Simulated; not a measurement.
Entries from a set of simulations; values are calculated unless marked as measured.

```
! title: Tl2Se (model cell, started as antifluorite): relaxing the cell for a phonon run
! method: DFT PBE, scalar-relativistic, plane waves, PAW
! program: unnamed code
! settings of one run: cutoff 420 eV, 8×8×8 k-mesh, Gaussian occupations, smearing width 0.02 eV
! cost: 3 runs, 8.4 s in all on 4 threads of Arm Neoverse V2, shared host (the runs of this entry)
! notes: The structure was built from a prototype and need not be the compound’s stable phase. Spin-orbit coupling is left out, which can matter for the heavy elements here. The starting cell was built on a prototype and not taken from a measurement, so the phase need not exist.
! space group after relaxation (within 0.01 Å): Fm-3m
! lattice constant a: 7.574 Å
! lattice constant b: 7.574 Å
! lattice constant c: 7.574 Å
! volume per atom: 36.2 Å³
! gap on the k-mesh: 0.149 eV
CELL_PARAMETERS angstrom
0.00000 3.78709 3.78709
3.78709 0.00000 3.78709
3.78709 3.78709 0.00000
ATOMIC_POSITIONS crystal
Se 0.00000 0.00000 0.00000
Tl 0.25000 0.25000 0.25000
Tl 0.75000 0.75000 0.75000
```

[Logs are printed without paths, hosts, clocks, repeated set-up lines and the standing remarks that a program may print on its own settings, such as how far it seeks lower states.]

[Hosts, paths, dates, database ids (printed as entryN), source tags and the programs' standing remarks are cut or masked in the printed files.]
